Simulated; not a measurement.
## SiC (honeycomb monolayer): converging the G0W0 gap

Wanted: a G0W0 gap for SiC (honeycomb monolayer) that is converged in bands and cutoff, or an estimate of the limit.

Main program and level: unnamed code; G0W0 on PBE, plane waves, PAW.

### 1. Set-up

The cell holds 2 atoms: 1 Si and 1 C. Cell: a = 3.097 Å, b = 3.097 Å, c = 23.200 Å, α = 90.0°, β = 90.0°, γ = 120.0°. Vacuum lies along c.

The structure was relaxed with PBE. The runs that relaxed it are not among those shown. The default PAW set here is soft_2. Its files were made with PBE. The Coulomb interaction is cut off across the vacuum.

### 2. 82 empty bands, screening to 33 eV

G0W0 replaces the xc potential by the self-energy, built once from these orbitals. Only a window of levels is corrected, while the sums run over the empty bands that the input names.

input.yaml reads:

```yaml
crystal:
  lattice:
    - [3.0965798456, 0.0, 0.0]
    - [-1.5482899228, 2.6817168112, 0.0]
    - [0.0, 0.0, 23.2]
  atoms:
    - { symbol: Si, position: [0.3333333333, 0.6666666667, 0.4999996192] }
    - { symbol: C, position: [0.6666666667, 0.3333333333, 0.5000003808] }
  periodic: [true, true, false]
kpoints:
  mp_grid: { grid: [9, 9, 1] }
hamiltonian:
  xc: pbe
scf:
  occupations: { method: fixed }
gw:
  n_empty_bands: 82
  ecut_chi: 33.0
  qp_bands: [v2, c2]
  qp_kpoints: band_edges
  screening: { model: contour_deformation }
```

Command:

```
$ dft run input.yaml --threads 3 --pin off --max-ram 64512MiB --backend cuda --events-out ev --progress --plain --runs-dir out --devices 1 --max-vram 24GiB  # rebuilt from the run's record
```

Numbers of over 12 decimals in the logs are rounded to 6 here.

Log:

```text
Warning: the atoms were moved onto the symmetric positions of the space group found under crystal.symmetry.tolerance 1.0e-5 (fractional; no operation is sought that the atoms, as they stand in a round, miss by more than twice it, and no atom is moved by as much as it), and the run uses the moved positions. Before a round's move an operation carried an atom to 1.77e-5 Å from where it should land, the largest such dist [...]
GPUs: using 1 of 1 available (devices: 1).
Engine: dft, x86_64-unknown-linux-gnu
Pseudopotentials: kind: paw
Pseudopotential: Si, paw, valence charge 4, recommended cutoff 420 eV (normal), Si.paw
Pseudopotential: C, paw, valence charge 4, recommended cutoff 420 eV (normal), C.paw
Functional definition: PBE
  parameter kappa = 0.804
  parameter beta = 0.066725
  exchange = pbe_x(kappa = kappa, mu = beta*pi^2/3)
  correlation = pbe_c(beta = beta)
device memory: the entry about to start is reckoned to put 1.2 GiB on a device that reports 69.7 GiB free (of which the cap on the GPU budget leaves the run 24.0 GiB)
GPU FFT provider: cuFFT
GPU libraries: cuBLAS 13.8.2, cuFFT 12.4.0, cuSOLVER 12.3.4
Crystal: 2 atoms, lattice volume = 192.656 Å³
Basis set: ecut = 420 eV, 3737 PW (Γ)
Bands: 8, of which v1, the nominal top of the filled ones, is band 4 counted from 1 (3 counted from 0)
Symmetry: 12 space group operations
Space group: P-6m2 (ITA 187), of the structure as read, at distance tolerance 5.8e-5 Å
k-points: 12 of 81 (time reversal used)
Non-local potential: Si, projectors of the file, l = 0: 2, l = 1: 2, l = 2: 2
Non-local potential: C, projectors of the file, l = 0: 2, l = 1: 2, l = 2: 1
PAW form: soft (Blöchl's): semilocal exchange-correlation on the pseudo side does not see the compensation charge
PAW one-centre angular grid: Si, 110 points (default); XC on 64 Gauss nodes
PAW one-centre angular grid: C, 110 points (default); XC on 64 Gauss nodes
Initial density: superposition of atomic densities (neutral atoms: chi_scale 0, normalization atom), corrected by the library's trained network
Initial wavefunctions: pseudopotential atomic-orbital guess
GPU buffer pool allocated for 92160 grid points (all kernels)
GPU transforms: local potential and band sums: pruned to the plane-wave sphere, on 24×24×160
Functional: x = pbe(κ = 0.804, μ = 0.219515), c = pbe(β = 0.066725)
SCF iter   1: F=—  HF=-886.151530 eV  |F-HF|=—  |Δ(HF+E_count)|=         —  Δρ=1.04e-3  dr2=2.38e-3  ethr=1.77e-3  ⟨swp⟩=6.8  Hψ=840  notcnv=0  defer=23
preconditioner: auto → none  [insulator: Δε(μ)=2.550 eV  Ē_g=11.379 eV  n_scr=10 (ndim 8)  ℏωp=7.6 eV  f_vac=0.786  ε∞_Penn≈1.4]
SCF iter   2: F=—  HF=-886.152562 eV  |F-HF|=—  |Δ(HF+E_count)|=   1.03e-3  Δρ=5.06e-4  dr2=3.97e-4  ethr=2.97e-5  ⟨swp⟩=3.7  Hψ=316  notcnv=0  defer=24
SCF iter   3: F=—  HF=-886.153071 eV  |F-HF|=—  |Δ(HF+E_count)|=   5.10e-4  Δρ=8.97e-5  dr2=9.95e-6  ethr=4.96e-6  ⟨swp⟩=3.2  Hψ=190  notcnv=0  defer=24
SCF iter   4: F=—  HF=-886.153090 eV  |F-HF|=—  |Δ(HF+E_count)|=   1.82e-5  Δρ=4.80e-5  dr2=4.98e-6  ethr=1.24e-7  ⟨swp⟩=3.2  Hψ=201  notcnv=0  defer=24
SCF iter   5: F=—  HF=-886.153090 eV  |F-HF|=—  |Δ(HF+E_count)|=   7.36e-7  Δρ=8.73e-6  dr2=2.51e-7  ethr=6.23e-8  ⟨swp⟩=2.2  Hψ=154  notcnv=0  defer=24
SCF iter   6: F=-886.153090 eV  HF=-886.153090 eV  |F-HF|=1.27e-8  |Δ(HF+E_count)|=   8.57e-8  Δρ=1.45e-6  dr2=2.46e-9  ethr=1.25e-9  ⟨swp⟩=12.8  Hψ=791  notcnv=0
SCF 1 converged in 6 iterations: F = -886.153090 eV  dr2 = 2.46e-9
  greatest PAW one-centre occupation: 0.652 electrons in one spin orbital (limit 2), on the C atom at site 1 (counted from 0), in its partial waves of l = 0
device memory: the entry about to start is reckoned to put 1.7 GiB on a device that reports 66.9 GiB free (of which the cap on the GPU budget leaves the run 24.0 GiB)
NSCF: frozen V_eff on 12 k-points
the band table was solved once the SCF had ended and its energy, with any forces and stress, was formed, with the checks that follow a solve (1609 applications of the Hamiltonian). They found nothing against the state; the energy, forces and stress were not computed again (output.eigenvalues in the input reference)
device memory: the entry about to start is reckoned to put 4.0 GiB on a device that reports 66.9 GiB free (of which the cap on the GPU budget leaves the run 24.0 GiB)
NSCF: frozen V_eff on 12 k-points
G₀W₀ screening: q 1/12
[... further progress lines ...]
device memory: the entry about to start is reckoned to put 0.4 GiB on a device that reports 68.1 GiB free (of which the cap on the GPU budget leaves the run 24.0 GiB)
NSCF: frozen V_eff on 1 k-points
SCF converged after 6 iterations
Free energy (F): -886.153090 eV
Harris-Foulkes:  -886.153090 eV  (|F-HF|=1.27e-8)
Internal energy: -886.153090 eV  (E = F + TS)
E sigma→0 (E₀):  -886.153090 eV
Fermi energy:    -5.030383 eV
--- Per-component energies (eV) ---
  E_band       = -85.100986
  E_kinetic    = 131.426800
  E_local      = -3743.792263  (includes V_loc(G=0)·N_el)
  E_nonlocal   = 52.682545
  E_hartree    = 1795.049581
  E_xc         = -103.406344
  E_vxc        = -106.393738  (∫ρ·V_xc dr)
  E_paw        = -612.032305  (= ΣΔE_a)
  E_vpaw       = -9.123433  (= ΣTr[D̂ρ^β])
  E_aug_tail   = 0.000014  (compensation charges beyond the density's cutoff)
  E_ewald      = 1593.918881
  E_smearing   = -0.000000  (= −TS)
  E_closure    = 0.000000  (closes the sum)
  Σ components = -886.153090   (vs F -886.153090, Δ=0.00e0)
--- Band table (eV; the first three rows and the last of 12) ---
  k-point 0: bands = ["-18.7159", "-8.7909", "-6.3635", "-6.3635", "-1.9669 (-1.9669°)", "-0.3148 (-0.3262°)", "0.2563", "0.8132"]
  k-point 1: bands = ["-18.5134", "-8.5786", "-7.2127", "-6.5957", "-1.6480 (-1.6480°)", "-0.0850 (-0.0947°)", "0.5274", "1.0418"]
  k-point 2: bands = ["-17.9189", "-9.0392", "-7.9555", "-7.1016", "-1.0159", "0.4363 (0.4341°)", "0.6949", "1.4572"]
  k-point 11: bands = ["-15.1766", "-12.2979", "-10.6828", "-5.0304", "-2.4717", "1.8837", "2.1921", "3.7740"]
  ° read free of the cell's end (the report's vacuum.weakly_bound_levels)
--- G₀W₀: contour deformation, 5 samples at zero and on the imaginary axis and 3 off it, 81 q-points, 82 empty bands' worth ---
  eigenvalues of the whole cell's RPA ε∞ on this k-mesh (on a slab, of 1 + 4πα/V) = 1.1083, 2.1228, 2.1228; static W/v taken at q = 0 is 0.672777
  gw.qp_kpoints: band_edges: 9 of 12 stored k-points solved, in 1 pass; an edge of the gap read off the rows below is read off those points alone
    valence top: of the k-points left out ik 7 came nearest to being solved in a further pass, in band 4 (counted from 1, as in the quasiparticle table): it holds the edge there only if its correction is more favourable than any solved in that band by at least 1.265 eV; those differ by 0.379 eV
    conduction bottom: of the k-points left out ik 7 came nearest to being solved in a further pass, in band 5 (counted from 1, as in the quasiparticle table): it holds the edge there only if its correction is more favourable than any solved in that band by at least 0.599 eV; those differ by 0.588 eV
    ik  band        ε_KS         Σx   Σc(E_QP)       V_xc       Z   E_QP_lin       E_QP  E_QP is
     0     3     -6.3635   -19.2948     2.9079   -16.1318  0.7497    -6.6203    -6.6186  root
     0     4     -6.3635   -19.2948     2.9079   -16.1318  0.7497    -6.6203    -6.6186  root
     0     5     -1.9669    -3.5499    -2.6664    -6.8563  0.8072    -1.3164    -1.3270  root
     0     6     -0.3148    -0.7499    -1.1901    -2.1765  0.8879    -0.0775    -0.0784  root
     1     3     -7.2127   -19.3185     3.0843   -15.8821  0.7362    -7.5686    -7.5648  root
     1     4     -6.5957   -19.2686     2.9574   -16.0267  0.7469    -6.8823    -6.8802  root
     1     5     -1.6480    -3.3574    -2.6292    -6.6305  0.8062    -0.9931    -1.0041  root
     1     6     -0.0850    -0.8799    -1.2621    -2.4174  0.8815     0.1918     0.1904  root
     2     3     -7.9555   -15.1107     2.9712   -11.4902  0.6779    -8.6261    -8.6048  root
     2     4     -7.1016   -19.2710     3.0887   -15.8410  0.7407    -7.4461    -7.4429  root
     2     5     -1.0159    -3.9601    -2.9285    -7.6820  0.7911    -0.2032    -0.2224  root
     2     6      0.4363    -2.5957    -2.1028    -5.3698  0.8140     1.1247     1.1075  root
     3     3     -7.5797   -19.3223     3.2303   -15.7058  0.7350    -7.9703    -7.9659  root
     3     4     -6.9837   -14.8798     2.4458   -11.8427  0.7135    -7.5909    -7.5750  root
     3     5     -0.8816    -6.6838    -3.6303   -11.5419  0.7691     0.3967     0.3462  root
     3     6     -0.6260    -6.5173    -3.5387   -11.2423  0.7344     0.6305     0.5603  root
     4     3     -7.8532   -19.3661     3.3160   -15.6418  0.7323    -8.2668    -8.2615  root
     4     4     -5.9437   -14.9871     2.0149   -12.5276  0.7373    -6.3941    -6.3883  root
     4     5     -2.1955    -6.4699    -3.0093   -10.5283  0.7662    -1.1124    -1.1463  root
     4     6     -1.1490    -7.3122    -3.6645   -12.2859  0.7710     0.2145     0.1602  root
     6     3     -7.9144   -19.0299     3.2470   -15.3636  0.7273    -8.3398    -8.3337  root
     6     4     -7.3566   -14.9489     2.6446   -11.6848  0.7014    -7.9979    -7.9760  root
     6     5     -0.3653    -4.3836    -3.1720    -8.4549  0.7754     0.5643     0.5340  root
     6     6      0.0906    -6.1199    -3.6646   -10.9482  0.7185     1.3354     1.2544  root
[...]
10     3     -9.8874   -18.8177     3.8808   -14.4313  0.6785   -10.4081   -10.3930  root
    10     4     -5.4738   -15.0103     1.8190   -12.8383  0.7443    -5.8301    -5.8268  root
    10     5     -2.1732    -6.7903    -3.0774   -10.9411  0.7605    -1.0629    -1.0998  root
    10     6      1.3609    -6.3477    -4.2966   -11.8714  0.6996     2.6596     2.5879  root
    11     3    -10.6828   -18.5859     4.1764   -13.8838  0.6657   -11.2255   -11.2084  root
    11     4     -5.0304   -15.3490     1.7487   -13.3595  0.7496    -5.2725    -5.2712  root
    11     5     -2.4717    -6.6302    -3.0917   -10.7401  0.7632    -1.4228    -1.4535  root
    11     6      1.8837    -3.1345    -3.4672    -7.4327  0.7984     2.7323     2.7147  root
```

Elapsed: 13 s, on 1 × NVIDIA H100 80GB HBM3 (shared by 3 runs) with 3 threads of AMD EPYC 7R13 (Zen 3), shared host; peak memory 1.1 GiB; 20 s of CPU time.

The column dr2 measures how far the density is from self-consistency, as an energy; F and HF (Harris–Foulkes) agree once it is small.

This step gave:

* bands summed: 86
* plane waves in the screening matrix: 99
* q-points in the mesh: 81
* G0W0 gap on the mesh: 3.818 eV
* k of the valence top: 0.3333, 0.3333, 0
* k of the conduction bottom: 0.3333, 0.3333, 0
* starting gap on the mesh: 2.559 eV
* Z at the valence top: 0.7496
* Z at the conduction bottom: 0.7632
* least direct G0W0 gap on the computed points: 3.818 eV

The gap on the mesh goes from 2.56 eV to 3.82 eV, a correction of +1.26 eV. Between the two edge states, bare exchange in place of the xc potential would open the gap by 6.10 eV, and correlation takes back 4.84 eV.

### 3. 234 empty bands, screening to 66 eV

Another rung: the empty bands reach about as high as the screening cutoff, so the two stay in balance.

Changes to input.yaml since step 2:

```diff
@@ -16,4 +16,4 @@
 gw:
-  n_empty_bands: 82
-  ecut_chi: 33.0
+  n_empty_bands: 234
+  ecut_chi: 66.0
   qp_bands: [v2, c2]
```

Log:

```text
[...]
GPUs: using 1 of 1 available (devices: 1).
[...]
GPU FFT provider: cuFFT
GPU libraries: cuBLAS 13.8.2, cuFFT 12.4.0, cuSOLVER 12.3.4
Crystal: 2 atoms, lattice volume = 192.656 Å³
Basis set: ecut = 420 eV, 3737 PW (Γ)
Bands: 8, of which v1, the nominal top of the filled ones, is band 4 counted from 1 (3 counted from 0)
Symmetry: 12 space group operations
[...]
k-points: 12 of 81 (time reversal used)
[...]
GPU buffer pool allocated for 92160 grid points (all kernels)
[...]
SCF iter   1: F=—  HF=-886.151530 eV  |F-HF|=—  |Δ(HF+E_count)|=         —  Δρ=1.04e-3  dr2=2.38e-3  ethr=1.77e-3  ⟨swp⟩=6.8  Hψ=840  notcnv=0  defer=23
[...]
SCF iter   6: F=-886.153090 eV  HF=-886.153090 eV  |F-HF|=1.27e-8  |Δ(HF+E_count)|=   8.57e-8  Δρ=1.45e-6  dr2=2.46e-9  ethr=1.25e-9  ⟨swp⟩=12.8  Hψ=791  notcnv=0
SCF 1 converged in 6 iterations: F = -886.153090 eV  dr2 = 2.46e-9
[...]
NSCF: frozen V_eff on 12 k-points
[...]
G₀W₀ screening: q 1/12
[... further progress lines ...]
[...]
SCF converged after 6 iterations
Free energy (F): -886.153090 eV
[...]
Internal energy: -886.153090 eV  (E = F + TS)
E sigma→0 (E₀):  -886.153090 eV
Fermi energy:    -5.030383 eV
[...]
--- Band table (eV; the first three rows and the last of 12) ---
[...]
° read free of the cell's end (the report's vacuum.weakly_bound_levels)
[...]
0     3     -6.3635   -19.2948     2.5508   -16.1318  0.7420    -6.9855    -6.9757  root
     0     4     -6.3635   -19.2948     2.5508   -16.1318  0.7420    -6.9855    -6.9757  root
     0     5     -1.9669    -3.5499    -2.7322    -6.8563  0.8038    -1.3845    -1.3927  root
     0     6     -0.3148    -0.7499    -1.2290    -2.1765  0.8875    -0.1167    -0.1174  root
     1     3     -7.2127   -19.3185     2.7682   -15.8821  0.7289    -7.8951    -7.8809  root
     1     4     -6.5957   -19.2686     2.6054   -16.0267  0.7395    -7.2433    -7.2322  root
     1     5     -1.6480    -3.3574    -2.7065    -6.6305  0.8032    -1.0730    -1.0813  root
     1     6     -0.0850    -0.8799    -1.3099    -2.4174  0.8808     0.1436     0.1427  root
[...]
11     3    -10.6828   -18.5859     3.9089   -13.8838  0.6602   -11.5094   -11.4760  root
    11     4     -5.0304   -15.3490     1.3765   -13.3595  0.7401    -5.6528    -5.6434  root
    11     5     -2.4717    -6.6302    -3.3652   -10.7401  0.7554    -1.7118    -1.7272  root
    11     6      1.8837    -3.1345    -3.6478    -7.4327  0.8164     2.5324     2.5340  root
```

It took 9.9 s on 1 × NVIDIA H100 80GB HBM3 (shared by 3 runs) with 3 threads; peak memory 1.4 GiB; 16 s of CPU time.

Numbers from this step:

| Property | Result |
| --- | --- |
| bands summed | 238 |
| plane waves in the screening matrix | 223 |
| q-points in the mesh | 81 |
| G0W0 gap on the mesh | 3.916 eV |
| k of the valence top | 0.3333, 0.3333, 0 |
| k of the conduction bottom | 0.3333, 0.3333, 0 |
| starting gap on the mesh | 2.559 eV |
| Z at the valence top | 0.7401 |
| Z at the conduction bottom | 0.7554 |
| least direct G0W0 gap on the computed points | 3.916 eV |

Against the run with 9×9×1 mesh, 82 empty bands, screening to 33 eV, the gap moves by +0.10 eV.

### 4. 504 empty bands, screening to 110 eV

Changes to input.yaml since step 3:

```diff
@@ -15,5 +15,6 @@
   occupations: { method: fixed }
+  convergence: { dr2_threshold: 1.0e-10 }
 gw:
-  n_empty_bands: 234
-  ecut_chi: 66.0
+  n_empty_bands: 504
+  ecut_chi: 110.0
   qp_bands: [v2, c2]
```

Log:

```text
[...]
GPUs: using 1 of 1 available (devices: 1).
[...]
GPU FFT provider: cuFFT
GPU libraries: cuBLAS 13.8.2, cuFFT 12.4.0, cuSOLVER 12.3.4
Crystal: 2 atoms, lattice volume = 192.656 Å³
Basis set: ecut = 420 eV, 3737 PW (Γ)
Bands: 8, of which v1, the nominal top of the filled ones, is band 4 counted from 1 (3 counted from 0)
Symmetry: 12 space group operations
[...]
1     6     -0.0870    -0.8757    -1.3357    -2.4092  0.8805     0.1115     0.1108  root
[...]
11     3    -10.6828   -18.5858     3.7348   -13.8838  0.6583   -11.6982   -11.6501  root
    11     4     -5.0304   -15.3490     1.1509   -13.3595  0.7354    -5.8878    -5.8690  root
    11     5     -2.4717    -6.6302    -3.4738   -10.7401  0.7540    -1.8248    -1.8357  root
    11     6      1.8836    -3.1345    -3.7288    -7.4327  0.8111     2.4444     2.4530  root
[key lines of the parts left out:]
SCF converged after 8 iterations
Free energy (F): -886.153090 eV
Fermi energy:    -5.030401 eV
```

The job ended after 23 s (1 × NVIDIA H100 80GB HBM3 (shared by 3 runs) with 3 threads; peak memory 2.1 GiB; 28 s of CPU time).

This step gave:

- bands summed: 508
- plane waves in the screening matrix: 525
- G0W0 gap on the mesh: 4.033 eV
- k of the valence top: 0.3333, 0.3333, 0
- k of the conduction bottom: 0.3333, 0.3333, 0
- starting gap on the mesh: 2.559 eV
- least direct G0W0 gap on the computed points: 4.033 eV

Against the run with 9×9×1 mesh, 234 empty bands, screening to 66 eV, the gap moves by +0.12 eV.

### 5. 927 empty bands, screening to 165 eV

Changes to input.yaml since step 4:

```diff
@@ -15,6 +15,5 @@
   occupations: { method: fixed }
-  convergence: { dr2_threshold: 1.0e-10 }
 gw:
-  n_empty_bands: 504
-  ecut_chi: 110.0
+  n_empty_bands: 927
+  ecut_chi: 165.0
   qp_bands: [v2, c2]
```

Log:

```text
[...]
GPUs: using 1 of 1 available (devices: 1).
[...]
GPU FFT provider: cuFFT
GPU libraries: cuBLAS 13.8.2, cuFFT 12.4.0, cuSOLVER 12.3.4
Crystal: 2 atoms, lattice volume = 192.656 Å³
Basis set: ecut = 420 eV, 3737 PW (Γ)
Bands: 8, of which v1, the nominal top of the filled ones, is band 4 counted from 1 (3 counted from 0)
Symmetry: 12 space group operations
[...]
1     6     -0.0850    -0.8799    -1.3589    -2.4174  0.8799     0.0942     0.0935  root
[...]
11     3    -10.6828   -18.5859     3.6294   -13.8838  0.6574   -11.8093   -11.7555  root
    11     4     -5.0304   -15.3490     1.0277   -13.3595  0.7336    -6.0180    -5.9921  root
    11     5     -2.4717    -6.6302    -3.5241   -10.7401  0.7538    -1.8768    -1.8860  root
    11     6      1.8837    -3.1345    -3.7665    -7.4327  0.8074     2.4022     2.4154  root
[key lines of the parts left out:]
SCF converged after 6 iterations
Free energy (F): -886.153090 eV
Fermi energy:    -5.030383 eV
```

The job ended after 47 s (1 × NVIDIA H100 80GB HBM3 (shared by 3 runs) with 3 threads; peak memory 3.8 GiB; 89 s of CPU time).

Numbers from this step:

```yaml
bands_summed: 931
plane_waves_in_the_screening_matrix: 967
g0w0_gap_on_the_mesh: 4.106 eV
k_of_the_valence_top: 0.3333, 0.3333, 0
k_of_the_conduction_bottom: 0.3333, 0.3333, 0
starting_gap_on_the_mesh: 2.559 eV
least_direct_g0w0_gap_on_the_computed_points: 4.106 eV
```

Against the run with 9×9×1 mesh, 504 empty bands, screening to 110 eV, the gap moves by +0.07 eV.

(Part 1 of 2 ends here.)

[Paths, hosts, dates, memory and timing lines, banners, echoed tables and standing remarks are left out of the program output.]

[Logs are printed without paths, hosts, clocks, repeated set-up lines and the standing remarks that a program may print on its own settings, such as how far it seeks lower states.]

[Runs of the session that timed out or met a known fault of the program may be left out.]

[Cells called generated may have been cut or substituted from an entry of the Crystallography Open Database or the Materials Project.]

[Hosts, paths, dates, database ids (printed as entryN), source tags and the programs' standing remarks are cut or masked in the printed files.]
